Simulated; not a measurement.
# GaAs wire along [110], 6 atoms a period, H-terminated: bands under strain, part 2 of 3

Aim: is the GaAs wire along [110], 6 atoms a period, H-terminated a metal or a semiconductor?

DFT PBE, plane waves, PAW; relaxation of a wire's period (the session's first sound run).

So far. Step 2 (The relaxed wire): The cell's length comes to 4.156 Å with spin left out.

### Step 3. The perfect wire

This step: DFT PBE, plane waves, PAW; bands of a perfect wire.

At the relaxed period the bands are computed along the axis; those that cross an energy going forward count the channels that a perfect wire would open there.

The input, input.yaml:

```yaml
crystal:
  lattice:
    - [12.92, 0.0, 0.0]
    - [0.0, 13.446, 0.0]
    - [0.0, 0.0, 4.1562572468]
  atoms:
    - { symbol: As, position: [0.437261812, 0.343529432, 0.0] }
    - { symbol: H, position: [0.528742857, 0.271995071, 0.0] }
    - { symbol: Ga, position: [0.531783005, 0.5, 0.0] }
    - { symbol: H, position: [0.319068788, 0.190870289, 0.5] }
    - { symbol: H, position: [0.243935932, 0.385094228, 0.5] }
    - { symbol: H, position: [0.319068788, 0.809129711, 0.5] }
    - { symbol: H, position: [0.243935932, 0.614905772, 0.5] }
    - { symbol: Ga, position: [0.33270883, 0.306378342, 0.5] }
    - { symbol: Ga, position: [0.33270883, 0.693621658, 0.5] }
    - { symbol: As, position: [0.642119711, 0.5, 0.5] }
    - { symbol: H, position: [0.719449847, 0.414822206, 0.5] }
    - { symbol: H, position: [0.719449847, 0.585177794, 0.5] }
    - { symbol: As, position: [0.437261812, 0.656470568, 0.0] }
    - { symbol: H, position: [0.528742857, 0.728004929, 0.0] }
kpoints:
  mp_grid: { grid: [1, 1, 20] }
  band_path: { path: ["Γ", Z], npoints: 90 }
scf:
  occupations: { method: fermi_dirac, width: 0.05 }
hamiltonian:
  xc: pbe
output:
  dos: { e_range: [-5, 4] }
  write_potential: true
  write_density: true
  volumetric_format: npy
```

Launch:

```
> dft run input.yaml --threads 4 --pin off --max-ram 16384MiB --backend cpu --events-out ev --progress --plain --runs-dir out
```

Numbers of over 12 decimals in the logs are rounded to 6 here.

The log of the run:

```text
[...]
Crystal: 14 atoms, lattice volume = 722.035 Å³
Basis set: ecut = 420 eV, 14067 PW (Γ)
Bands: 60, of which v1, the nominal top of the filled ones, is band 46 counted from 1 (45 counted from 0)
Symmetry: 4 space group operations
[...]
k-points: 11 of 20
[...]
SCF iter   1: F=—  HF=-26043.829172 eV  |F-HF|=—  |Δ(HF+E_count)|=         —  Δρ=2.11e-3  dr2=1.97e-1  ethr=1.77e-3  ⟨swp⟩=7.4  Hψ=2839  notcnv=0  defer=6
[...]
SCF iter   8: F=-26043.773495 eV  HF=-26043.773495 eV  |F-HF|=1.74e-9  |Δ(HF+E_count)|=   3.01e-7  Δρ=2.27e-6  dr2=3.17e-8  ethr=1.09e-10  ⟨swp⟩=13.4  Hψ=3026  notcnv=0
SCF 1 converged in 8 iterations: F = -26043.773495 eV  dr2 = 3.17e-8
[...]
NSCF: frozen V_eff on 91 k-points
WARN: The output density's exchange-correlation potential varies sharply where the density is thin. Do not read a vacuum level from v_tot or v_xc, or from such a field of the output density. On a cell that repeats whose density bears no net charge and no dipole along the vacuum's axis use v_es (v_loc + v_h of the components); under efield.dipole_correction with no amplitude use v_es + v_field, which holds any externa [...]
SCF converged after 8 iterations
Free energy (F): -26043.773495 eV
[...]
Internal energy: -26043.773495 eV  (E = F + TS)
E sigma→0 (E₀):  -26043.773495 eV
Fermi energy:    -1.816829 eV
[...]
--- Band table (eV; the first three rows and the last of 11) ---
  k-point 0: bands = [... 42 lower, -4.1103, -3.6992, -3.1003, -2.9890, -0.6618, 0.1073, 0.1773, 1.0128, ... 10 higher]
  k-point 1: bands = [... 42 lower, -4.0420, -3.7297, -3.1672, -3.0641, -0.5349, 0.2316, 0.2914, 1.0118, ... 10 higher]
  k-point 2: bands = [... 42 lower, -4.0375, -3.8280, -3.3088, -3.2296, -0.2090, 0.5228, 0.5470, 1.0249, ... 10 higher]
  k-point 10: bands = [... 42 lower, -4.5235, -4.3124, -4.1582, -4.1423, 0.2343, 0.5889, 1.0093, 1.1773, ... 10 higher]
```

Wall time 47 s (4 threads of Intel Xeon Platinum 8259CL at 2.50GHz (Skylake/Cascade Lake), shared host); peak memory 2.5 GiB; 3.1 min of CPU time.

Numbers from this step:

| Quantity | Value |
| --- | --- |
| band gap | 2.327 eV |

The electronic bands at the labelled points (eV, zero at the Fermi level):

| point | band 43 | band 44 | band 45 | band 46 | band 47 | band 48 | band 49 | band 50 |
| --- | --- | --- | --- | --- | --- | --- | --- | --- |
| Γ | -2.29 | -1.88 | -1.28 | -1.17 | 1.16 | 1.92 | 1.99 | 2.83 |
| halfway | -2.56 | -2.34 | -1.84 | -1.83 | 2.22 | 2.60 | 2.60 | 3.23 |
| Z | -2.71 | -2.50 | -2.34 | -2.33 | 2.05 | 2.41 | 2.83 | 2.99 |

The gap is 2.33 eV, with spin left out.

The path shows a direct gap of 2.33 eV (valence top at Γ, conduction bottom at Γ).

### Step 4. Strain along the wire, period over the relaxed period 0.96, k-mesh 1×1×16

This step: DFT PBE, plane waves, PAW; relaxation at a fixed period.

The period is set to 0.96 times the relaxed one and the atoms relax within it: strain changes bond lengths and angles, which shifts the bands against each other. Against the first PBE run of this kind, the mesh along the wire has 16 points against 20.

The cell differs from the one that the last finished run ended in (c 4.156 → 3.990 Å).

Changes to input.yaml since step 3:

```diff
@@ -4,3 +4,3 @@
     - [0.0, 13.446, 0.0]
-    - [0.0, 0.0, 4.1562572468]
+    - [0.0, 0.0, 3.9900069569]
   atoms:
@@ -21,3 +21,3 @@
 kpoints:
-  mp_grid: { grid: [1, 1, 20] }
+  mp_grid: { grid: [1, 1, 16] }
   band_path: { path: ["Γ", Z], npoints: 90 }
@@ -27,6 +27,6 @@
   xc: pbe
+relax:
+  max_steps: 40
+  f_tol: 0.02
 output:
-  dos: { e_range: [-5, 4] }
-  write_potential: true
-  write_density: true
-  volumetric_format: npy
+  stress: true
```

The log of the run:

```text
Warning: output.stress: scf.convergence.dr2_threshold = 1e-7 eV (the SCF's general default) is looser than the 1.4e-9 eV advised for a printed stress (1e-10 eV for each atom of the cell: 14). What an SCF threshold leaves in a stress goes as its square root, and in the free energy as the threshold itself, and one threshold admits the most on a small cell: [figures from the program's tests cut] Every solve of this run  [...]
[...]
Crystal: 14 atoms, lattice volume = 693.153 Å³
Basis set: ecut = 420 eV, 13567 PW (Γ), exchange–correlation on 180×180×54 points (8 copies of the dense FFT grid, shifted against one another)
Bands: 60, of which v1, the nominal top of the filled ones, is band 46 counted from 1 (45 counted from 0)
Symmetry: 4 space group operations
[...]
k-points: 9 of 16
[...]
SCF iter   1: F=—  HF=-26043.739207 eV  |F-HF|=—  |Δ(HF+E_count)|=         —  Δρ=2.20e-3  dr2=2.35e-1  ethr=1.77e-3  ⟨swp⟩=7.6  Hψ=2335  notcnv=0  defer=7
[...]
SCF iter   6: F=-26043.671273 eV  HF=-26043.671271 eV  |F-HF|=1.99e-6  |Δ(HF+E_count)|=   9.35e-7  Δρ=2.00e-5  dr2=2.55e-6  ethr=1.09e-8  ⟨swp⟩=5.0  Hψ=1949  notcnv=0
SCF 1 converged in 6 iterations: F = -26043.671273 eV  dr2 = 2.55e-6
[...]
relax step   1: F+E_penalty+E_count = -26043.67127315 eV  Δ(F+E_penalty+E_count) = +0.000e0 eV  max|allowed force component| = 3.941e-1 eV/Å  Δτ_max = 0.0000 Å  (6 SCF iters, dr2 threshold 1.00e-5 eV, accepted)
[...]
SCF iter   5: F=-26043.699922 eV  HF=-26043.699926 eV  |F-HF|=3.92e-6  |Δ(HF+E_count)|=   4.94e-7  Δρ=2.45e-5  dr2=8.16e-6  ethr=1.06e-8  ⟨swp⟩=5.0  Hψ=1893  notcnv=0
SCF 2 converged in 5 iterations: F = -26043.699922 eV  dr2 = 8.16e-6
relax step   2: F+E_penalty+E_count = -26043.69992191 eV  Δ(F+E_penalty+E_count) = -2.865e-2 eV  max|allowed force component| = 5.896e-2 eV/Å  Δτ_max = 0.0709 Å  (5 SCF iters, dr2 threshold 9.71e-6 eV, accepted)
SCF iter   1: F=—  HF=-26043.701061 eV  |F-HF|=—  |Δ(HF+E_count)|=         —  Δρ=6.33e-4  dr2=1.74e-3  ethr=2.29e-5  ⟨swp⟩=3.1  Hψ=923  notcnv=0  defer=77
[...]
SCF iter   6: F=-26043.700718 eV  HF=-26043.700718 eV  |F-HF|=6.12e-9  |Δ(HF+E_count)|=   9.51e-9  Δρ=1.48e-6  dr2=1.84e-8  ethr=1.09e-10  ⟨swp⟩=4.0  Hψ=1809  notcnv=0
SCF 3 converged in 6 iterations: F = -26043.700718 eV  dr2 = 1.84e-8
relax step   3: F+E_penalty+E_count = -26043.70071847 eV  Δ(F+E_penalty+E_count) = -7.966e-4 eV  max|allowed force component| = 1.765e-2 eV/Å  Δτ_max = 0.0144 Å  (6 SCF iters, accepted)
[...]
the band table was solved once a step of the walk had ended and its energy, with any forces and stress, was formed, with the checks that follow a solve (3048 applications of the Hamiltonian). They found nothing against the state; the energy, forces and stress were not computed again (output.eigenvalues in the input reference)
[...]
SCF converged after 6 iterations
Free energy (F): -26043.700718 eV
[...]
Internal energy: -26043.700718 eV  (E = F + TS)
E sigma→0 (E₀):  -26043.700718 eV
Fermi energy:    -1.405988 eV
[...]
--- Forces (eV/Å), atoms counted from 1 ---
  atom   1  As    -0.00429390    -0.00343778     0.00000000
  atom   2  H      0.00313075     0.01329216    -0.00000000
  atom   3  Ga     0.01463500    -0.00000000    -0.00000000
  atom   4  H      0.00565620     0.00727332    -0.00000000
  atom   5  H      0.00605423    -0.00009093    -0.00000000
  atom   6  H      0.00565620    -0.00727332    -0.00000000
  atom   7  H      0.00605423     0.00009093    -0.00000000
  atom   8  Ga    -0.01764723    -0.00002148     0.00000000
  atom   9  Ga    -0.01764723     0.00002148     0.00000000
  atom  10  As     0.00872684     0.00000000    -0.00000000
  atom  11  H     -0.00456583     0.00009398     0.00000000
  atom  12  H     -0.00456583    -0.00009398     0.00000000
  atom  13  As    -0.00429390     0.00343778     0.00000000
  atom  14  H      0.00313075    -0.01329216    -0.00000000
  max |Σ_I F_I| component: 3.03e-5 eV/Å
--- Stress (GPa, compression-positive) ---
       -0.022089       0.000000      -0.000000
        0.000000      -0.019166      -0.000000
       -0.000000      -0.000000       0.818414
  P = ⅓ Tr σ = 0.2591 GPa (2.591 kbar)
--- Band table (eV; the first three rows and the last of 9) ---
  k-point 0: bands = [... 42 lower, -3.9573, -3.6800, -2.6872, -2.5994, -0.2220, 0.4590, 0.4794, 1.1897, ... 10 higher]
  k-point 1: bands = [... 42 lower, -3.8714, -3.7045, -2.8504, -2.7724, -0.0166, 0.6079, 0.6110, 1.2623, ... 10 higher]
  k-point 2: bands = [... 42 lower, -3.9272, -3.7953, -3.1794, -3.1216, 0.3662, 0.7895, 0.8741, 1.3946, ... 10 higher]
  k-point 8: bands = [... 42 lower, -4.3565, -4.1650, -4.1604, -4.1257, 0.2331, 0.5524, 1.0516, 1.2185, ... 10 higher]
--- Relaxed structure (3 steps of the walk, 3 accepted, 0 SCFs on fresh bases) ---
  F+E_penalty+E_count = -26043.70071847 eV   max|allowed force component| = 1.765e-2 eV/Å
  atoms:
    - { symbol: As, position: [0.438702, 0.343313, -2.5882017030250533e-19] }
    - { symbol: H, position: [0.529470, 0.271056, -1.3062595210847366e-19] }
    - { symbol: Ga, position: [0.532156, 0.5, 0] }
    - { symbol: H, position: [0.315587, 0.189529, 0.5] }
    - { symbol: H, position: [0.241101, 0.383131, 0.5] }
    - { symbol: H, position: [0.315587, 0.810471, 0.5] }
    - { symbol: H, position: [0.241101, 0.616869, 0.5] }
    - { symbol: Ga, position: [0.330099, 0.304797, 0.5] }
    - { symbol: Ga, position: [0.330099, 0.695203, 0.5] }
    - { symbol: As, position: [0.646941, 0.5, 0.5] }
    - { symbol: H, position: [0.723613, 0.414433, 0.5] }
    - { symbol: H, position: [0.723613, 0.585567, 0.5] }
    - { symbol: As, position: [0.438702, 0.656687, -2.58820170302504e-19] }
    - { symbol: H, position: [0.529470, 0.728944, -1.306259521084742e-19] }
```

The job ended after 53 s (4 threads; peak memory 2.5 GiB; 3.5 min of CPU time).

Step by step:

| step | energy less that of the first step (eV) | largest force component (eV/Å) |
| --- | --- | --- |
| 1 | 0.0000 | 0.3941 |
| 2 | -0.0286 | 0.0590 |
| 3 | -0.0294 | 0.0176 |

Forces are held to the 4 operations that the run works with; a distortion that breaks them can't arise in this run.

The atoms that moved most (Å):

| atom | dx | dy | dz | length |
| --- | --- | --- | --- | --- |
| As10 | 0.062 | 0.000 | 0.000 | 0.062 |
| H11 | 0.054 | -0.005 | 0.000 | 0.054 |
| H12 | 0.054 | 0.005 | 0.000 | 0.054 |
| H6 | -0.045 | 0.018 | 0.000 | 0.048 |
| H4 | -0.045 | -0.018 | 0.000 | 0.048 |
| H7 | -0.037 | 0.026 | 0.000 | 0.045 |
| H5 | -0.037 | -0.026 | 0.000 | 0.045 |
| Ga8 | -0.034 | -0.021 | 0.000 | 0.040 |

The relaxed structure:

```xyz
14
Lattice="12.9200 0.0000 0.0000 0.0000 13.4460 0.0000 0.0000 0.0000 3.9900" Properties=species:S:1:pos:R:3
As    5.6680    4.6162    0.0000
H     6.8407    3.6446    0.0000
Ga    6.8755    6.7230    0.0000
H     4.0774    2.5484    1.9950
H     3.1150    5.1516    1.9950
H     4.0774   10.8976    1.9950
H     3.1150    8.2944    1.9950
Ga    4.2649    4.0983    1.9950
Ga    4.2649    9.3477    1.9950
As    8.3585    6.7230    1.9950
H     9.3491    5.5725    1.9950
H     9.3491    7.8735    1.9950
As    5.6680    8.8298    0.0000
H     6.8407    9.8014    0.0000
```

Numbers from this step:

| Property | Result |
| --- | --- |
| band gap | 2.377 eV |

Electronic bands along the path, in eV, zero at the Fermi level:

| point | band 43 | band 44 | band 45 | band 46 | band 47 | band 48 | band 49 | band 50 |
| --- | --- | --- | --- | --- | --- | --- | --- | --- |
| Γ | -2.55 | -2.27 | -1.28 | -1.19 | 1.18 | 1.86 | 1.89 | 2.60 |
| halfway | -2.87 | -2.64 | -2.22 | -2.19 | 1.87 | 2.22 | 2.29 | 2.93 |
| Z | -2.95 | -2.76 | -2.75 | -2.72 | 1.64 | 1.96 | 2.46 | 2.62 |

The gap is 2.38 eV, against 2.33 eV under PBE at the relaxed period.

### Step 5. At a strained period, period over the relaxed period 0.98, k-mesh 1×1×15

The period is set to 0.98 times the relaxed one and the atoms relax within it: strain changes bond lengths and angles, which shifts the bands against each other. Against the first PBE run of this kind, the mesh along the wire has 15 points against 20.

Changes to input.yaml since step 4:

```diff
@@ -4,3 +4,3 @@
     - [0.0, 13.446, 0.0]
-    - [0.0, 0.0, 3.9900069569]
+    - [0.0, 0.0, 4.0731321019]
   atoms:
@@ -21,3 +21,3 @@
 kpoints:
-  mp_grid: { grid: [1, 1, 16] }
+  mp_grid: { grid: [1, 1, 15] }
   band_path: { path: ["Γ", Z], npoints: 90 }
```

The log of the run:

```text
[...]
Crystal: 14 atoms, lattice volume = 707.594 Å³
Basis set: ecut = 420 eV, 13863 PW (Γ), exchange–correlation on 180×180×60 points (8 copies of the dense FFT grid, shifted against one another)
Bands: 60, of which v1, the nominal top of the filled ones, is band 46 counted from 1 (45 counted from 0)
Symmetry: 4 space group operations
[...]
- { symbol: H, position: [0.316796, 0.809538, 0.5] }
    - { symbol: H, position: [0.241876, 0.616086, 0.5] }
    - { symbol: Ga, position: [0.331101, 0.305781, 0.5] }
    - { symbol: Ga, position: [0.331101, 0.694219, 0.5] }
    - { symbol: As, position: [0.645119, 0.5, 0.5] }
    - { symbol: H, position: [0.722029, 0.414523, 0.5] }
    - { symbol: H, position: [0.722029, 0.585477, 0.5] }
    - { symbol: As, position: [0.438005, 0.656472, 0.0] }
    - { symbol: H, position: [0.529511, 0.727945, 0.0] }
[key lines of the parts left out:]
SCF converged after 2 iterations
Free energy (F): -26043.754923 eV
Fermi energy:    -1.621811 eV
P = ⅓ Tr σ = 0.1012 GPa (1.012 kbar)
```

It took 51 s on 4 threads; peak memory 2.6 GiB; 3.3 min of CPU time.

Relaxation path:

| step | energy less that of the first step (eV) | largest force component (eV/Å) |
| --- | --- | --- |
| 1 | 0.0000 | 0.1851 |
| 2 | -0.0065 | 0.0188 |
| 3 | -0.0065 | 0.0189 |

Forces are held to the 4 operations that the run works with; a distortion that breaks them can't arise in this run.

The atoms that moved most (Å):

| atom | dx | dy | dz | length |
| --- | --- | --- | --- | --- |
| As10 | 0.039 | 0.000 | 0.000 | 0.039 |
| H11 | 0.033 | -0.004 | 0.000 | 0.034 |
| H12 | 0.033 | 0.004 | 0.000 | 0.034 |
| H5 | -0.027 | -0.016 | 0.000 | 0.031 |
| H7 | -0.027 | 0.016 | 0.000 | 0.031 |
| H4 | -0.029 | -0.005 | 0.000 | 0.030 |
| H6 | -0.029 | 0.005 | 0.000 | 0.030 |
| Ga8 | -0.021 | -0.008 | 0.000 | 0.022 |

The relaxed structure:

```xyz
14
Lattice="12.9200 0.0000 0.0000 0.0000 13.4460 0.0000 0.0000 0.0000 4.0731" Properties=species:S:1:pos:R:3
As    5.6590    4.6191    0.0000
H     6.8413    3.6580    0.0000
Ga    6.8797    6.7230    0.0000
H     4.0930    2.5610    2.0366
H     3.1250    5.1621    2.0366
H     4.0930   10.8850    2.0366
H     3.1250    8.2839    2.0366
Ga    4.2778    4.1115    2.0366
Ga    4.2778    9.3345    2.0366
As    8.3349    6.7230    2.0366
H     9.3286    5.5737    2.0366
H     9.3286    7.8723    2.0366
As    5.6590    8.8269    0.0000
H     6.8413    9.7880    0.0000
```

The electronic bands at the labelled points (eV, zero at the Fermi level):

| point | band 43 | band 44 | band 45 | band 46 | band 47 | band 48 | band 49 | band 50 |
| --- | --- | --- | --- | --- | --- | --- | --- | --- |
| Γ | -2.45 | -2.06 | -1.27 | -1.18 | 1.17 | 1.91 | 1.96 | 2.73 |
| halfway | -2.71 | -2.48 | -2.03 | -2.00 | 2.05 | 2.41 | 2.44 | 3.10 |
| Z | -2.82 | -2.60 | -2.54 | -2.53 | 1.85 | 2.19 | 2.64 | 2.80 |

The gap is 2.35 eV, against 2.33 eV under PBE at the relaxed period.

### Step 6. Strain along the wire, period over the relaxed period 1.02, k-mesh 1×1×15

The period is set to 1.02 times the relaxed one and the atoms relax within it: strain changes bond lengths and angles, which shifts the bands against each other. Against the first PBE run of this kind, the mesh along the wire has 15 points against 20.

The cell differs from the one that the last finished run ended in (c 4.073 → 4.239 Å).

Changes to input.yaml since step 5:

```diff
@@ -4,3 +4,3 @@
     - [0.0, 13.446, 0.0]
-    - [0.0, 0.0, 4.0731321019]
+    - [0.0, 0.0, 4.2393823917]
   atoms:
```

The log of the run:

```text
[...]
Crystal: 14 atoms, lattice volume = 736.475 Å³
Basis set: ecut = 420 eV, 14389 PW (Γ), exchange–correlation on 180×180×60 points (8 copies of the dense FFT grid, shifted against one another)
Bands: 60, of which v1, the nominal top of the filled ones, is band 46 counted from 1 (45 counted from 0)
Symmetry: 4 space group operations
[...]
- { symbol: H, position: [0.320986, 0.808373, 0.5] }
    - { symbol: H, position: [0.245421, 0.614185, 0.5] }
    - { symbol: Ga, position: [0.334027, 0.307058, 0.5] }
    - { symbol: Ga, position: [0.334027, 0.692942, 0.5] }
    - { symbol: As, position: [0.639550, 0.5, 0.5] }
    - { symbol: H, position: [0.717222, 0.415045, 0.5] }
    - { symbol: H, position: [0.717222, 0.584955, 0.5] }
    - { symbol: As, position: [0.436509, 0.656516, 0.0] }
    - { symbol: H, position: [0.528465, 0.727524, 0.0] }
[key lines of the parts left out:]
SCF converged after 6 iterations
Free energy (F): -26043.760096 eV
Fermi energy:    -1.995281 eV
P = ⅓ Tr σ = -0.1050 GPa (-1.050 kbar)
```

Wall time 53 s (4 threads); peak memory 2.6 GiB.

The steps of the relaxation:

| step | energy less that of the first step (eV) | largest force component (eV/Å) |
| --- | --- | --- |
| 1 | 0.0000 | 0.1600 |
| 2 | -0.0055 | 0.0417 |
| 3 | -0.0064 | 0.0042 |

Forces are held to the 4 operations that the run works with; a distortion that breaks them can't arise in this run.

The atoms that moved most (Å):

| atom | dx | dy | dz | length |
| --- | --- | --- | --- | --- |
| As10 | -0.033 | 0.000 | 0.000 | 0.033 |
| H11 | -0.029 | 0.003 | 0.000 | 0.029 |
| H12 | -0.029 | -0.003 | 0.000 | 0.029 |
| H6 | 0.025 | -0.010 | 0.000 | 0.027 |
| H4 | 0.025 | 0.010 | 0.000 | 0.027 |
| H7 | 0.019 | -0.010 | 0.000 | 0.021 |
| H5 | 0.019 | 0.010 | 0.000 | 0.021 |
| Ga9 | 0.017 | -0.009 | 0.000 | 0.019 |

Final coordinates:

```cif
data_structure
_symmetry_space_group_name_H-M 'P 1'
_symmetry_Int_Tables_number 1
_cell_length_a 12.9200
_cell_length_b 13.4460
_cell_length_c 4.2394
_cell_angle_alpha 90.000
_cell_angle_beta 90.000
_cell_angle_gamma 90.000
_cell_volume 736.48
loop_
_atom_site_label
_atom_site_type_symbol
_atom_site_fract_x
_atom_site_fract_y
_atom_site_fract_z
_atom_site_occupancy
As1 As 0.43651 0.34348 0.00000 1
H2 H 0.52846 0.27248 0.00000 1
Ga3 Ga 0.53143 0.50000 0.00000 1
H4 H 0.32099 0.19163 0.50000 1
H5 H 0.24542 0.38581 0.50000 1
H6 H 0.32099 0.80837 0.50000 1
H7 H 0.24542 0.61419 0.50000 1
Ga8 Ga 0.33403 0.30706 0.50000 1
Ga9 Ga 0.33403 0.69294 0.50000 1
As10 As 0.63955 0.50000 0.50000 1
H11 H 0.71722 0.41504 0.50000 1
H12 H 0.71722 0.58496 0.50000 1
As13 As 0.43651 0.65652 0.00000 1
H14 H 0.52846 0.72752 0.00000 1
```

The gap is 2.29 eV, against 2.33 eV under PBE at the relaxed period.

(Continued in part 3 of 3.)

[Logs are printed without paths, hosts, clocks, repeated set-up lines and the standing remarks that a program may print on its own settings, such as how far it seeks lower states.]

[Hosts, paths, dates, database ids (printed as entryN), source tags and the programs' standing remarks are cut or masked in the printed files.]
